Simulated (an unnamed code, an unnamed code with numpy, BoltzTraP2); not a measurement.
# LiCuBr2 (invented, CuAu-ordered zincblende type): deformation potentials from strained cells, part 2 of 2

Wanted: volume and shear deformation potentials of LiCuBr2 (invented, CuAu-ordered zincblende type), with elastic constants from the same runs. The cell was relaxed beforehand at this level; its volume lies 10.4 % under that of the starting entry.

unnamed code; DFT PBEsol, scalar-relativistic, plane waves, PAW.

So far. Step 5 (Strained cell: uniform, -0.5 %): The pressure is 0.50 GPa.

### 8. Strained cell: along z, +0.5 %

A stretch along z gives the potentials and stresses for that axis.

The cell differs from the one that the last finished run ended in (a 4.014 → 4.035 Å, c 5.645 → 5.673 Å).

File input.yaml:

```yaml
crystal:
  lattice:
    - [4.0345694309, 0.0, 0.0]
    - [0.0, 4.0345694309, 0.0]
    - [0.0, 0.0, 5.6732571684]
  atoms:
    - { symbol: Li, position: [0.0, 0.0, 0.0] }
    - { symbol: Cu, position: [0.5, 0.5, 0.5] }
    - { symbol: Br, position: [0.0, 0.5, 0.2611053119] }
    - { symbol: Br, position: [0.5, 0.0, 0.7388946881] }
kpoints:
  mp_grid: { grid: [6, 6, 4] }
hamiltonian:
  xc: pbesol
scf:
  occupations: { method: gaussian, width: 0.01 }
  n_extra_bands: 8
output:
  forces: true
  stress: true
  eigenvalues: true
  eigenstates: { kpoints: [[0.0, 0.0, 0.0], [0.0, 0.0, 0.0]] }
  write_potential: true
  volumetric_format: npy
relax:
  adjacent_minimum: "off"
  f_tol: 0.002
  max_steps: 30
```

Launch:

```console
> dft run input.yaml --threads 2 --pin off --max-ram 5120MiB --backend cpu --events-out ev --progress --plain --runs-dir out
```

Numbers of over 12 decimals in the logs are rounded to 6 here.

The log of the run:

```text
[...]
Crystal: 4 atoms, lattice volume = 92.348 Å³
Basis set: ecut = 420 eV, 1827 PW (Γ), exchange–correlation on 54×54×80 points (8 copies of the dense FFT grid, shifted against one another)
Bands: 26, of which v1, the nominal top of the filled ones, is band 18 counted from 1 (17 counted from 0)
Symmetry: 8 space group operations
[...]
k-point 29: bands = [... 14 lower, 3.4947, 3.5412, 3.7109, 3.8979, 9.7662, 9.7662, 10.4658, 11.8194, ... 4 higher]
--- Relaxed structure (3 steps of the walk, 3 accepted, 0 SCFs on fresh bases) ---
  F+E_penalty+E_count = -12268.19492669 eV   max|allowed force component| = 4.236e-7 eV/Å
  atoms:
    - { symbol: Li, position: [0, 0.0, 0] }
    - { symbol: Cu, position: [0.5, 0.5, 0.500000] }
    - { symbol: Br, position: [0, 0.5, 0.261524] }
    - { symbol: Br, position: [0.5, 0.0, 0.738476] }
[key lines of the parts left out:]
SCF converged after 5 iterations
Free energy (F): -12268.194927 eV
Fermi energy:    5.469054 eV
P = ⅓ Tr σ = -0.1484 GPa (-1.484 kbar)
```

The job ended after 21 s (2 threads of Arm Neoverse N1, shared host; peak memory 0.37 GiB; 41 s of CPU time).

From the run's Fermi level; bands 1 to 18 are filled. Levels at the listed points:

```
k1  k2  k3  band 16 (eV)  band 17 (eV)  band 18 (eV)  band 19 (eV)  band 20 (eV)  band 21 (eV)
 0   0   0       -0.9429       -0.8214       -0.8214        0.8214         2.444         4.304
 0   0   0       -0.9429       -0.8214       -0.8214        0.8214         2.444         4.304
```

### 9. Strained cell: along z, -0.5 %

The opposite sign, so that central differences cancel the even orders.

The cell differs from the one that the last finished run ended in (c 5.673 → 5.617 Å).

Edit input.yaml of step 8 so:

```diff
@@ -4,3 +4,3 @@
     - [0.0, 4.0345694309, 0.0]
-    - [0.0, 0.0, 5.6732571684]
+    - [0.0, 0.0, 5.6168068483]
   atoms:
```

The log of the run:

```text
[...]
Crystal: 4 atoms, lattice volume = 91.429 Å³
Basis set: ecut = 420 eV, 1803 PW (Γ), exchange–correlation on 54×54×80 points (8 copies of the dense FFT grid, shifted against one another)
Bands: 26, of which v1, the nominal top of the filled ones, is band 18 counted from 1 (17 counted from 0)
Symmetry: 8 space group operations
[...]
k-point 29: bands = [... 14 lower, 3.5647, 3.6117, 3.7850, 3.9811, 9.9053, 9.9053, 10.6196, 12.0172, ... 4 higher]
--- Relaxed structure (3 steps of the walk, 3 accepted, 0 SCFs on fresh bases) ---
  F+E_penalty+E_count = -12268.19493202 eV   max|allowed force component| = 6.175e-6 eV/Å
  atoms:
    - { symbol: Li, position: [0, 0.0, 0] }
    - { symbol: Cu, position: [0.5, 0.5, 0.500000] }
    - { symbol: Br, position: [0, 0.5, 0.260627] }
    - { symbol: Br, position: [0.5, 0.0, 0.739373] }
[key lines of the parts left out:]
SCF converged after 5 iterations
Free energy (F): -12268.194932 eV
Fermi energy:    5.569963 eV
P = ⅓ Tr σ = 0.1595 GPa (1.595 kbar)
```

Run time: 21 s. Hardware: 2 threads; peak memory 0.36 GiB.

From the run's Fermi level; bands 1 to 18 are filled. Levels at the listed points:

```
k1  k2  k3  band 16 (eV)  band 17 (eV)  band 18 (eV)  band 19 (eV)  band 20 (eV)  band 21 (eV)
 0   0   0         -0.95        -0.834        -0.834         0.834         2.416         4.272
 0   0   0         -0.95        -0.834        -0.834         0.834         2.416         4.272
```

### 10. Deformation potentials

Levels of different cells share no zero. Differences between bands need none; single edges are taken against the potential at the nuclei and a deep semicore band.

This step: DFT PBEsol, scalar-relativistic, plane waves, PAW (unnamed code with numpy post-processing).

This step gave:

* modulus for uniform scaling (Voigt): 32 GPa
* conduction volume potential: -4.184 eV, from the deepest semicore band
* valence volume potential: -1.898 eV, from the deepest semicore band
* longitudinal constants: 50.3, 50.3, 36.9 GPa, along x, y and z of the run's Cartesian frame, ions relaxed
* effective acoustic potentials: 4.14, 1.86 eV, electrons and holes, as the scattering model takes them: the volume part, with a shear part where a uniaxial potential or b and d were obtained; below cubic symmetry the r.m.s. over the strain directions that were run, each counted once
* bulk modulus: 31.8 GPa
* volume deformation potential of the gap: -2.286 eV, dE_gap/dlnV
* pressure coefficient of the gap: 73 meV/GPa

Central differences at +-0.005; hydro per unit volume strain; mean over a degenerate set; potential at the nuclei: smooth potential under a Gaussian of 0.2 Å, mean over atoms; neither reference gives absolute potentials. Deformation, by row:

```
strain        band  point  kx (Å⁻¹)  ky (Å⁻¹)  kz (Å⁻¹)  dE/d(strain), from the electrostatic potential at the nuclei (eV)  the same from the deepest semicore band (eV)  lowest branch less the mean (eV)  highest branch less the mean (eV)
 hydro  conduction      Γ         0         0         0                                                             -2.861                                        -4.184                                 -                                  -
 hydro     valence      Γ         0         0         0                                                             -0.576                                        -1.898                                 0                                  0
    xx  conduction      Γ         0         0         0                                                             -3.123                                        -4.298                                 -                                  -
    xx     valence      Γ         0         0         0                                                             -0.945                                         -2.12                            -0.516                              0.516
    zz  conduction      Γ         0         0         0                                                             -2.353                                        -3.971                                 -                                  -
    zz     valence      Γ         0         0         0                                                              0.161                                        -1.457                                 0                                  0
```

One per cent more volume, by uniform scaling, moves the gap of 1.66 eV by -23 meV.

### 11. Results

| Item | Value |
| --- | --- |
| modulus for uniform scaling (Voigt) | 32 GPa |
| conduction volume potential | -4.184 eV, from the deepest semicore band |
| valence volume potential | -1.898 eV, from the deepest semicore band |
| longitudinal constants | 50.3, 50.3, 36.9 GPa, along x, y and z of the run's Cartesian frame, ions relaxed |
| effective acoustic potentials | 4.14, 1.86 eV, electrons and holes, as the scattering model takes them: the volume part, with a shear part where a uniaxial potential or b and d were obtained; below cubic symmetry the r.m.s. over the strain directions that were run, each counted once |
| bulk modulus | 31.8 GPa |
| volume deformation potential of the gap | -2.286 eV, dE_gap/dlnV |
| pressure coefficient of the gap | 73 meV/GPa |

What this shows: The gap changes by -2.29 eV per unit of uniform volume strain, and by 73 meV per GPa of hydrostatic pressure. Uniform shrinking of the cell opens the gap. Differences between bands need no reference. Shifts of a single edge depend on the reference, and neither one used here is absolute. Spin–orbit coupling is left out, which can shift and split bands of the heavier elements. The structure was built on a prototype and is not known to exist; its stability against other structures was not tested.

[Launcher and loader lines and one remark on files are left out of these logs.]

[Logs are printed without paths, hosts, clocks, repeated set-up lines and the standing remarks that a program may print on its own settings, such as how far it seeks lower states.]

[Hosts, paths, dates, database ids (printed as entryN), source tags and the programs' standing remarks are cut or masked in the printed files.]
